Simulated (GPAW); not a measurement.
**NiSe2 (1T monolayer): G0W0 on several meshes in GPAW**

Wanted: mesh dependence and cost of G0W0 for NiSe2 (1T monolayer).

Program: GPAW 26.7.0. Level of theory: LDA and many-body steps on it, plane waves. Results are calculated unless marked as measured.

## 1. Starting point

The cell holds 3 atoms: 1 Ni and 2 Se. Its edges and angles: a = 3.451 Å, b = 3.451 Å, c = 13.900 Å, α = 90.0°, β = 90.0°, γ = 120.0°. Vacuum lies along c.

Structure file:

```xyz
3
Lattice="3.4513 0.0000 0.0000 -1.7257 2.9889 0.0000 0.0000 0.0000 13.9000" Properties=species:S:1:pos:R:3
Ni    0.0000    0.0000    6.9500
Se    0.0000    1.9926    8.1692
Se    1.7257    0.9963    5.7308
```

The structure was relaxed with LDA. The runs that relaxed it are not among those shown.

## 2. Empty states on the mesh, 9×9×1 mesh, 242 bands

This step: GPAW 26.7.0; DFT, LDA, plane waves, PAW.

The sums over transitions need many empty states on a uniform mesh; this step solves for them.

run.py

```python
import json
import numpy as np
from gpaw.mpi import world
from gpaw import GPAW

calc = GPAW('gs.gpw').fixed_density(kpts={'size': (9, 9, 1), 'gamma': True},
    nbands=282,
    convergence={'bands': 242},
    txt='nscf.txt')
calc.write('full.gpw', mode='all')
res = {}
kpts = calc.get_ibz_k_points()
res['kpts'] = kpts
res['eigenvalues'] = [calc.get_eigenvalues(kpt=k) for k in range(len(kpts))]
res['n_electrons'] = calc.get_number_of_electrons()

if world.rank == 0:
    with open('result.json', 'w') as f:
        json.dump(res, f, default=lambda x: x.tolist())
```

Launch:

```console
mpirun -n 8 gpaw python run.py
```

Numbers of over 12 decimals in the logs are rounded to 6 here.

Output:

```text
Diagonalizing LCAO Hamiltonian
Converting LCAO to pw mode
convergence criteria:
- Maximum integral of absolute [eigenst]ate change: 4e-08 eV^2 / valence electron
maximum number of iterations: 100

SCF iterations
|iter     |     time |      energy | eigst |  dens |
|iter:   1|  |             | +4.64 |       |
|iter:   2|  |             | +3.40 |       |
|iter:   3|  |             | +2.28 |       |
[...]
|iter:  15|  |             | -6.90 |       |
|iter:  16|  |             | -7.30 |       |
|iter:  17|  |             | -7.55c|       |
SCF steps: 17
  __  _  _
 | _ |_)|_||  |
 |__||  | ||/\| - 26.7.0

Input parameters:
  mode=PW(ecut=600.0),
  convergence={'bands': 242},
  gpts=array([20, 20, 80]),
  kpts=MonkhorstPack(size=(9, 9, 1), gamma=True),
  maxiter=100,
  nbands=282,
  occupations=Occupations(name='fermi-dirac', width=0.001, fixmagmom=False),
  parallel={},
  xc=XC(name='LDA')
# Writing to full.gpw (mode='all')
  [... matrices ...]

timing:  # [seconds]
  Total: 0.310  # ━━━━━━━━━━━━━━━━━━━━━━━━━━━━━━━━━━━━━━━━━━━━━━━━━━━━━━━━━━━
```

Elapsed: 2.5 min, on 8 MPI ranks of Arm Neoverse V1, shared host; peak memory 1.9 GiB; 16 min of CPU time.

Numbers from this step:

- gap: 0.1093 eV
- k of the valence top: 0, 0, 0
- k of the conduction bottom: 0.2222, 0, 0
- least direct gap: 0.7483 eV
- k points computed: 12
- lowest point of the top converged band, above the valence top: 75.1966 eV

On this mesh the gap is 0.109 eV.

## 3. 9×9×1

G0W0 replaces the xc potential by the self-energy, built once from these orbitals. Only a window of levels is corrected, while the sums run over the empty bands that the input names.

This step: G0W0 on LDA, plane waves, PAW.

run.py

```python
import json
import numpy as np
from gpaw.mpi import world
from gpaw.response.g0w0 import G0W0

gw = G0W0('full.gpw',
    filename='gw',
    kpts=[0, 3],
    bands=(12, 16),
    ecut=48,
    nbands=108,
    truncation='2D',
    integrate_gamma='sphere',
    q0_correction=True,
    frequencies={'type': 'nonlinear', 'domega0': 0.15, 'omega2': 15.0},
    eta=0.1,
    nblocksmax=True)
gw.calculate()
res = {mode: {k: v for k, v in r.items() if k != 'sigma_eskwn'}
       for mode, r in gw.all_results.items()}

if world.rank == 0:
    with open('result.json', 'w') as f:
        json.dump(res, f, default=lambda x: x.tolist())
```

Launch:

```console
mpirun -n 8 gpaw python run.py
```

Output:

```text
Using integrator: PointIntegrator
NonLinearFrequencyDescriptor(from 0.000 to 108.481 eV, 182 points)
Nonperiodic BCs:  [False False  True]
Using integrator: PointIntegrator
NonLinearFrequencyDescriptor(from 0.000 to 108.481 eV, 182 points)
Nonperiodic BCs:  [False False  True]
Applying analytical 2D correction to W:
    Evaluating Gamma point contribution to W on a 17x17x1 grid
  ___  _ _ _
 |   || | | |
 | | || | | |
 |__ ||_____|
 |___|

BZ k-points: Symmetries present (total): 12

  [... matrices ...]
81 k-points: 9 x 9 x 1 Monkhorst-Pack grid
12 k-points in the irreducible part of the Brillouin zone
       k-points in crystal coordinates                weights
   0:     0.00000000    0.00000000    0.00000000          1/81
   1:     0.11111111    0.00000000    0.00000000          6/81
   2:     0.22222222   -0.11111111    0.00000000          6/81
   3:     0.22222222    0.00000000    0.00000000          6/81
   4:     0.33333333   -0.11111111    0.00000000         12/81
   5:     0.33333333    0.00000000    0.00000000          6/81
   6:     0.33333333    0.33333333    0.00000000          2/81
   7:     0.44444444   -0.22222222    0.00000000          6/81
   8:     0.44444444   -0.11111111    0.00000000         12/81
   9:     0.44444444    0.00000000    0.00000000          6/81
          ...
  11:     0.44444444    0.44444444    0.00000000          6/81

Distributing spins, k-points and bands (1 x 2 x 4) over 1 process
Number of blocks: 8

Quasi particle states:
k-points (IBZ indices): [0, 3]
Band range: (12, 16)
  [... matrices ...]
Computational parameters:
Plane wave cut-off: 48 eV
Number of bands: 108
Coulomb cutoff: 2D
Broadening: 0.1 eV

fxc modes: GW
Kernel: RPA
Using full-frequency real axis integration
Summing all q:

Calculating screened Coulomb potential
2D Coulomb truncation
NonLinearFrequencyDescriptor(from 0.000 to 108.481 eV, 182 points)
Removing empty qpoint cache files...

Calculating chi0 body with:
    Ground state adapter containing:
    Number of spins: 1
    Number of kpoints: 81
    Number of irreducible kpoints: 12
    Number of completely occupied states: 14
    Number of partially occupied states: 14
    Occupied states memory: 6.8359375 M / cpu

    Linear response parametrization:
    q_c: [0.0, 0.0, 0.0]
    Number of frequency points: 182
    Planewave cutoff: 48.0
    Number of bands: 108
    Number of planewaves: 93
    Broadening (eta): 0.1
    comm.size: 8
    kncomm.size: 1
    blockcomm.size: 8

    Memory estimate of potentially large arrays:
        chi0_wGG: 3.002392 M / cpu
Integrating chi0 body.

Symmetries of q_c:
    Direct symmetries (Uq -> q): 12
    Indirect symmetries (TUq -> q): 0
In total 12 allowed symmetries.

  [... matrices ...]
12 groups of equivalent kpoints. 85.185185% reduction.

Integral kind: spectral function
Integrating chi0 head and wings.

Symmetries of q_c:
    Direct symmetries (Uq -> q): 12
    Indirect symmetries (TUq -> q): 0
In total 12 allowed symmetries.

  [... matrices ...]
12 groups of equivalent kpoints. 85.185185% reduction.

Integral kind: spectral function wings

Calculating chi0 body with:
    Ground state adapter containing:
    Number of spins: 1
    Number of kpoints: 81
    Number of irreducible kpoints: 12
    Number of completely occupied states: 14
    Number of partially occupied states: 14
    Occupied states memory: 6.8359375 M / cpu

[... the further q-points ...]

Results:
f:      Occupation numbers
eps:     KS-eigenvalues [eV]
vxc:     KS vxc [eV]
exx:     Exact exchange [eV]
sigma:   Self-energies [eV]
dsigma:  Self-energy derivatives
Z:       Renormalization factors
qp:      QP-energies [eV]

k-point 0 (0): (0.000, 0.000, 0.000)                GW
band       f     eps     vxc     exx   sigma  dsigma       Z      qp
                                                                   GW
  12   1.000  -0.444 -16.905 -17.672   1.200  -0.482   0.675  -0.152
  13   1.000  -0.444 -16.905 -17.672   1.200  -0.482   0.675  -0.152
  14   0.000   1.276 -25.090 -21.902  -1.643  -0.574   0.635   2.259
  15   0.000   1.276 -25.091 -21.902  -1.643  -0.574   0.635   2.258

k-point 1 (3): (0.222, 0.000, 0.000)                GW
band       f     eps     vxc     exx   sigma  dsigma       Z      qp
                                                                   GW
  12   1.000  -1.272 -21.509 -24.175   2.968  -0.543   0.648  -1.076
  13   1.000  -1.083 -16.387 -17.556   1.484  -0.530   0.654  -0.877
  14   0.000  -0.335 -23.909 -21.423  -1.062  -0.556   0.643   0.580
  15   0.000   1.091 -23.234 -19.445  -2.220  -0.577   0.634   2.087
```

Wall time 4.5 min (8 MPI ranks); peak memory 3.5 GiB; 31 min of CPU time.

Numbers from this step:

- G0W0 gap on the points computed: 0.7312 eV
- least direct G0W0 gap on the computed points: 1.457 eV
- Z at the valence top: 0.6748
- Z at the conduction bottom: 0.6427
- starting gap on the mesh: 0.1093 eV
- k of the valence top: 0, 0, 0
- k of the conduction bottom: 0.2222, 0, 0

The gap on the mesh goes from 0.11 eV to 0.73 eV, a correction of +0.62 eV.

## 4. Empty states on the mesh, 6×6×1 mesh, 118 bands

This step: DFT, LDA, plane waves, PAW.

run.py

```python
import json
import numpy as np
from gpaw.mpi import world
from gpaw import GPAW

calc = GPAW('gs.gpw').fixed_density(kpts={'size': (6, 6, 1), 'gamma': True},
    nbands=137,
    convergence={'bands': 118},
    txt='nscf.txt')
calc.write('full.gpw', mode='all')
res = {}
kpts = calc.get_ibz_k_points()
res['kpts'] = kpts
res['eigenvalues'] = [calc.get_eigenvalues(kpt=k) for k in range(len(kpts))]
res['n_electrons'] = calc.get_number_of_electrons()

if world.rank == 0:
    with open('result.json', 'w') as f:
        json.dump(res, f, default=lambda x: x.tolist())
```

Launch:

```console
mpirun -n 8 gpaw python run.py
```

Output:

```text
Diagonalizing LCAO Hamiltonian
Converting LCAO to pw mode
convergence criteria:
- Maximum integral of absolute [eigenst]ate change: 4e-08 eV^2 / valence electron
maximum number of iterations: 100

SCF iterations
|iter     |     time |      energy | eigst |  dens |
|iter:   1|  |             | +4.25 |       |
|iter:   2|  |             | +2.93 |       |
|iter:   3|  |             | +1.84 |       |
[...]
|iter:  12|  |             | -6.53 |       |
|iter:  13|  |             | -6.97 |       |
|iter:  14|  |             | -7.49c|       |
SCF steps: 14
  __  _  _
 | _ |_)|_||  |
 |__||  | ||/\| - 26.7.0

Input parameters:
  mode=PW(ecut=600.0),
  convergence={'bands': 118},
  gpts=array([20, 20, 80]),
  kpts=MonkhorstPack(size=(6, 6, 1), gamma=True),
  maxiter=100,
  nbands=137,
  occupations=Occupations(name='fermi-dirac', width=0.001, fixmagmom=False),
  parallel={},
  xc=XC(name='LDA')
# Writing to full.gpw (mode='all')
  [... matrices ...]

timing:  # [seconds]
  Total: 0.497  # ━━━━━━━━━━━━━━━━━━━━━━━━━━━━━━━━━━━━━━━━━━━━━━━━━━━━━━━━━━━
```

Elapsed: 61 s, on 8 MPI ranks; peak memory 1.6 GiB.

Numbers from this step:

```
gap                                                           : 0.3867 eV
k of the valence top                                          : 0, 0, 0
k of the conduction bottom                                    : 0.1667, 0, 0
least direct gap                                              : 0.8798 eV
k points computed                                             : 7
lowest point of the top converged band, above the valence top : 45.00 eV
```

On this mesh the gap is 0.387 eV.

## 5. 6×6×1

This step: G0W0 on LDA, plane waves, PAW.

run.py

```python
import json
import numpy as np
from gpaw.mpi import world
from gpaw.response.g0w0 import G0W0

gw = G0W0('full.gpw',
    filename='gw',
    kpts=[0, 1],
    bands=(12, 16),
    ecut=48,
    nbands=108,
    truncation='2D',
    integrate_gamma='sphere',
    q0_correction=True,
    frequencies={'type': 'nonlinear', 'domega0': 0.15, 'omega2': 15.0},
    eta=0.1,
    nblocksmax=True)
gw.calculate()
res = {mode: {k: v for k, v in r.items() if k != 'sigma_eskwn'}
       for mode, r in gw.all_results.items()}

if world.rank == 0:
    with open('result.json', 'w') as f:
        json.dump(res, f, default=lambda x: x.tolist())
```

Launch:

```console
mpirun -n 8 gpaw python run.py
```

Output:

```text
Using integrator: PointIntegrator
NonLinearFrequencyDescriptor(from 0.000 to 108.481 eV, 182 points)
Nonperiodic BCs:  [False False  True]
Using integrator: PointIntegrator
NonLinearFrequencyDescriptor(from 0.000 to 108.481 eV, 182 points)
Nonperiodic BCs:  [False False  True]
Applying analytical 2D correction to W:
    Evaluating Gamma point contribution to W on a 25x25x1 grid
  ___  _ _ _
 |   || | | |
 | | || | | |
 |__ ||_____|
 |___|

BZ k-points: Symmetries present (total): 12

  [... matrices ...]
36 k-points: 6 x 6 x 1 Monkhorst-Pack grid + [1/12,1/12,0.000000]
7 k-points in the irreducible part of the Brillouin zone
       k-points in crystal coordinates                weights
   0:     0.00000000    0.00000000    0.00000000          1/36
   1:     0.16666667    0.00000000    0.00000000          6/36
   2:     0.33333333   -0.16666667    0.00000000          6/36
   3:     0.33333333    0.00000000    0.00000000          6/36
   4:     0.33333333    0.33333333    0.00000000          2/36
   5:     0.50000000    0.33333333    0.00000000         12/36
   6:     0.50000000    0.50000000    0.00000000          3/36

Distributing spins, k-points and bands (1 x 2 x 4) over 1 process
Number of blocks: 8

Quasi particle states:
k-points (IBZ indices): [0, 1]
Band range: (12, 16)
  [... matrices ...]
Computational parameters:
Plane wave cut-off: 48 eV
Number of bands: 108
Coulomb cutoff: 2D
Broadening: 0.1 eV

fxc modes: GW
Kernel: RPA
Using full-frequency real axis integration
Summing all q:

Calculating screened Coulomb potential
2D Coulomb truncation
NonLinearFrequencyDescriptor(from 0.000 to 108.481 eV, 182 points)
Removing empty qpoint cache files...

Calculating chi0 body with:
    Ground state adapter containing:
    Number of spins: 1
    Number of kpoints: 36
[...]
q_c: [1.3877787807814457e-17, 1.3877787807814457e-17, 0.0]
    Number of frequency points: 182
    Planewave cutoff: 48.0
    Number of bands: 108
    Number of planewaves: 93
    Broadening (eta): 0.1
    comm.size: 8
    kncomm.size: 1
    blockcomm.size: 8

    Memory estimate of potentially large arrays:
        chi0_wGG: 3.002392 M / cpu
Integrating chi0 body.

Symmetries of q_c:
    Direct symmetries (Uq -> q): 12
    Indirect symmetries (TUq -> q): 0
In total 12 allowed symmetries.

  [... matrices ...]
7 groups of equivalent kpoints. 80.555556% reduction.

Integral kind: spectral function
Integrating chi0 head and wings.

Symmetries of q_c:
    Direct symmetries (Uq -> q): 12
    Indirect symmetries (TUq -> q): 0
In total 12 allowed symmetries.

  [... matrices ...]
7 groups of equivalent kpoints. 80.555556% reduction.

Integral kind: spectral function wings

Calculating chi0 body with:
    Ground state adapter containing:
    Number of spins: 1
    Number of kpoints: 36
    Number of irreducible kpoints: 7
    Number of completely occupied states: 14
    Number of partially occupied states: 14
[... the further q-points ...]

Results:
f:      Occupation numbers
eps:     KS-eigenvalues [eV]
vxc:     KS vxc [eV]
exx:     Exact exchange [eV]
sigma:   Self-energies [eV]
dsigma:  Self-energy derivatives
Z:       Renormalization factors
qp:      QP-energies [eV]

k-point 0 (0): (0.000, 0.000, 0.000)                GW
band       f     eps     vxc     exx   sigma  dsigma       Z      qp
                                                                   GW
  12   1.000  -0.444 -16.905 -17.713   1.231  -0.488   0.672  -0.160
  13   1.000  -0.444 -16.905 -17.713   1.231  -0.488   0.672  -0.160
  14   0.000   1.276 -25.090 -21.780  -1.714  -0.547   0.646   2.308
[...]
k-point 1 (1): (0.167, 0.000, 0.000)                GW
band       f     eps     vxc     exx   sigma  dsigma       Z      qp
                                                                   GW
[...]
14   0.000  -0.058 -24.350 -21.639  -1.217  -0.560   0.641   0.900
  15   0.000   1.135 -23.472 -19.738  -2.123  -0.558   0.642   2.169
```

Wall time 95 s (8 MPI ranks); peak memory 2.8 GiB.

Numbers from this step:

- G0W0 gap on the points computed: 1.060 eV
- least direct G0W0 gap on the computed points: 1.628 eV
- Z at the valence top: 0.6719
- Z at the conduction bottom: 0.6411
- starting gap on the mesh: 0.3867 eV
- k of the valence top: 0, 0, 0
- k of the conduction bottom: 0.1667, 0, 0

Against G0W0 in GPAW (9×9×1 mesh, 108 bands, screening to 48 eV, full frequency, Hilbert transform), the gap moves by +0.328 eV.

## 6. Side by side

Times are wall times on 8 MPI ranks of Arm Neoverse V1, shared host, good to a factor of about two.

```csv
run,mesh,bands,screening cutoff (eV),DFT gap (eV),gap on the mesh (eV),direct (eV),time
9×9×1,9×9×1,108,48,0.109,0.731,1.457,4.5 min
6×6×1,6×6×1,108,48,0.387,1.060,1.628,95 s
```

## 7. Summary of results

| Item | Value |
| --- | --- |
| 9×9×1 | 0.731 eV |
| 6×6×1 | 1.060 eV |
| known limits | not at the basis limit; no spin polarisation; d states lean on the start; no spin-orbit coupling |

What this shows: 6×6×1: +0.328 eV against 9×9×1, +0.277 eV of it in the start. Bands and cutoff are finite, so the gap is not at the basis limit. The miss can reach some tenths of an eV and take either sign; the mesh is an error of its own. These stock PAW sets were not made for GW; the filled d or f shell of Se lies in the frozen core, which bears on start and correction. In the G0W0 runs levels were corrected at 2 k points alone, so a gap called «on the mesh» is the least over those, and an edge elsewhere would be missed. The runs have no spin polarisation. For a closed low-spin shell that is the natural state; where a d or f shell is open it is a constraint, and the gap is then not the crystal's own. With d states at the gap, one-shot GW leans hard on its start. The many-body steps are scalar-relativistic: spin-orbit coupling is not in them.

[Paths, hosts, dates, memory and timing lines, banners, echoed tables and standing remarks are left out of the program output.]

[Logs are printed without paths, hosts, clocks, repeated set-up lines and the standing remarks that a program may print on its own settings, such as how far it seeks lower states.]

[Runs of the session that timed out or met a known fault of the program may be left out.]

[Hosts, paths, dates, database ids (printed as entryN), source tags and the programs' standing remarks are cut or masked in the printed files.]
